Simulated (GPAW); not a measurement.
## arsenene monolayer: dipole along the normal against field, fitted and tested on a withheld row

System: arsenene monolayer, 2 As in the cell. Cell as run: a = 3.608, b = 3.608, c = 19.395 Å, angles 90.0, 90.0, 120.0°, 2 atoms. From the study “Screening of a field by arsenene monolayer”.

Method: GPAW, PAW setups; layer in a repeated cell with vacuum, relaxation of atoms and in-plane cell; induced dipole against applied field (GPAW 26.7.0). Settings shared by all rows: cutoff 400 eV. The levels nearest the Fermi level on the mesh lie 1.63 eV apart, so the slab is gapped there: the smearing puts the Fermi level inside the gap, and from either face the ionisation energy is the work function plus 0.79 eV. Both are Kohn-Sham levels on the mesh, and semilocal gaps are too small, so the affinity tends to come out too large and the ionisation energy too small. The layer's cell and atoms come from the relaxation; spin-orbit coupling and temperature are left out.

Results; the value marked ? is withheld:

```
field (V/Å)  dipole along the normal (e·Å)
       -0.2                        -0.0499
       -0.1                        -0.0250
      -0.05                        -0.0125
          0                         0.0000
       0.05                         0.0125
        0.1                         0.0250
        0.2                              ?
        0.3                         0.0750
```

Fit the rows given and predict the dipole along the normal at field = 0.2 V/Å.

**Law.** In a weak field the induced dipole is proportional to the field, so the points should lie on a straight line whose intercept is the permanent dipole. In symbols, p = c0 + c1 F, with dipole along the normal in e·Å.

**Fit.** Least squares on 7 rows: the means are 0.0142857 for F and 0.00358571 for the value; the sums about the means are Sxx = 0.153571 and Sxy = 0.0383714. So c1 = Sxy/Sxx = 0.24986 and c0 = 0.00358571 − c1 × 0.0142857 = 1.6279e-5.

```
field (V/Å)  computed       fit  computed − fit
       -0.2   -0.0499  -0.04996         0.00006
       -0.1   -0.0250  -0.02497        -0.00003
      -0.05   -0.0125  -0.01248        -0.00002
          0    0.0000   0.00002        -0.00002
       0.05    0.0125   0.01251        -0.00001
        0.1    0.0250   0.02500         0.00000
        0.3    0.0750   0.07497         0.00003
```

The slope, 0.25 e Å²/V, is the response of the cell; times 14.40 eV Å it is a polarisability volume α of 3.6 Å³. Over the cell's area of 11.27 Å², 4πα/A = 4.01 Å, which in a slab model is d (1 − 1/ε).

**Prediction.** At field = 0.2 V/Å the law predicts 0.04999 e·Å. The computed value is 0.0499 e·Å, 0.00009 below the prediction (0.2 % of it). The row lies between fitted rows, so this is an interpolation. The miss is 3.1 times the rms residual of the fit, 0.00003.

Measured cost of this study's runs, whether or not they are used above (GPAW, whole script, PBE, As, 2 atoms, k-mesh 9×9, cutoff 400 eV): 8 runs, 7.5 to 26 s each, on 1 thread of Arm Neoverse V1, shared host.

[Logs are printed without paths, hosts, clocks, repeated set-up lines and the standing remarks that a program may print on its own settings, such as how far it seeks lower states.]

[Hosts, paths, dates, database ids (printed as entryN), source tags and the programs' standing remarks are cut or masked in the printed files.]
